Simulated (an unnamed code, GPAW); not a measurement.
# Polarising 1T-BiTeI monolayer with a field along the normal

The dipole of the cell at several fields, atoms fixed. What does the strongest field give, and what length does the slope stand for?

**Method.** GPAW 26.7.0, plane waves (400 eV), PAW setups, PBE, 9×9 mesh, a dipole layer in the vacuum; geometry relaxed without an applied field with the unnamed code. The cell's area is 16.92 Å², and e/ε0 = 180.95 V Å.

What came out, but for one run:

```tsv
field (V/Å)	dipole (e Å)
−0.2	−0.0785
−0.1	−0.0221
−0.05	0.0061
0.05	0.0625
0.1	0.0906
0.2	0.1469
0.3	?
```

Q: What is the dipole at 0.3 V/Å?

Worked answer. A line through the 6 points has the slope α = 0.564 e Å per V/Å and the intercept p₀ = 0.0343 e Å (r.m.s. residual 4.3e−05). At 0.3 V/Å it gives p = 0.0343 + 0.564 × 0.3 = 0.2033 e Å; the run gives 0.2032 e Å, so the response stays linear to 0.1 % of the induced part. Dividing by ε0 and the area: α/(ε0 A) = 0.564 × 180.95 / 16.92 = 6.03 Å, against 3.77 Å between the outer nuclei. For a gapped layer this length is t(1 − 1/ε), so it fixes ε only once a thickness t is chosen.

Caveats: This is the electronic response alone; ions that move would add to it in polar layers. No run was spin-polarised, so magnetic states weren't tested. Spin-orbit coupling is left out, which matters for the heavier atoms here.

Wall times in the study that this comes from, which may hold more runs than are used here (PBE, BiTeI, 3 atoms), on shared hosts:

| program | run | k-mesh | cutoff | hardware | runs | wall time |
| --- | --- | --- | --- | --- | --- | --- |
| unnamed code | cell relaxation | 9×9×1 | 420 eV | 4 threads of Intel Xeon 6975P-C (Granite Rapids) | 1 | 14 s |

[Logs are printed without paths, hosts, clocks, repeated set-up lines and the standing remarks that a program may print on its own settings, such as how far it seeks lower states.]
